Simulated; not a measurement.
```
! title: Simulated STM of Rh(531)
! method: plane-wave DFT, PBE, built-in PAW; Tersoff-Hamann images (and 1 further level or step)
! program: unnamed code
! settings of one run: cutoff 420 eV, 14×14×1 k-mesh, Fermi-Dirac occupations, smearing width 0.05 eV, surface Rh(531), biases (-0.05, -0.4, -1.2, 0.05, 0.4, 1.2) V, heights (3, 4.5) Å, PAW set soft 2
! cost: 4 runs, 9.9 min in all on 4 threads of Arm Neoverse V1, shared host (the runs of this entry)
! notes: The program’s warnings: xc potential rough in thin density. Windows of 0.1 eV or less hold few states of the mesh, so their images are sensitive to sampling. The in-plane cell was held at the value typed in, not relaxed. Spin-orbit coupling is left out, which matters for the bands of elements this heavy.
! work function: 4.52 eV
! filled states, sample bias -0.05 V, setpoint the mean density at 3 Å: corrugation 0.69 Å, highest over Rh
! filled states, sample bias -0.05 V, setpoint the mean density at 4.5 Å: corrugation 0.41 Å, highest over Rh
! filled states, sample bias -0.4 V, setpoint the mean density at 3 Å: corrugation 0.67 Å, highest over Rh
! filled states, sample bias -0.4 V, setpoint the mean density at 4.5 Å: corrugation 0.35 Å, highest over Rh
! filled states, sample bias -1.2 V, setpoint the mean density at 3 Å: corrugation 0.59 Å, highest over Rh
! filled states, sample bias -1.2 V, setpoint the mean density at 4.5 Å: corrugation 0.28 Å, highest over Rh
! empty states, sample bias +0.05 V, setpoint the mean density at 3 Å: corrugation 0.67 Å, highest over Rh
! empty states, sample bias +0.05 V, setpoint the mean density at 4.5 Å: corrugation 0.33 Å, highest over Rh
! empty states, sample bias +0.4 V, setpoint the mean density at 3 Å: corrugation 0.74 Å, highest over Rh
! empty states, sample bias +0.4 V, setpoint the mean density at 4.5 Å: corrugation 0.34 Å, highest over Rh
! empty states, sample bias +1.2 V, setpoint the mean density at 3 Å: corrugation 0.77 Å, highest over Rh
! empty states, sample bias +1.2 V, setpoint the mean density at 4.5 Å: corrugation 0.37 Å, highest over Rh
CELL_PARAMETERS angstrom
4.65403 0.00000 0.00000
-0.77567 4.58894 0.00000
0.00000 0.00000 23.42317
ATOMIC_POSITIONS crystal
Rh 0.77143 0.62857 0.36289
Rh 0.02857 0.17143 0.39031
Rh 0.28571 0.71429 0.41773
Rh 0.54150 0.25055 0.44114
Rh 0.79857 0.79499 0.46935
Rh 0.05732 0.34084 0.49840
Rh 0.31733 0.88877 0.52648
Rh 0.57579 0.43467 0.55471
Rh 0.82922 0.96982 0.58127
Rh 0.08944 0.51347 0.60622
Rh 0.34181 0.05522 0.63094
```

[Logs are printed without paths, hosts, clocks, repeated set-up lines and the standing remarks that a program may print on its own settings, such as how far it seeks lower states.]

[Hosts, paths, dates, database ids (printed as entryN), source tags and the programs' standing remarks are cut or masked in the printed files.]
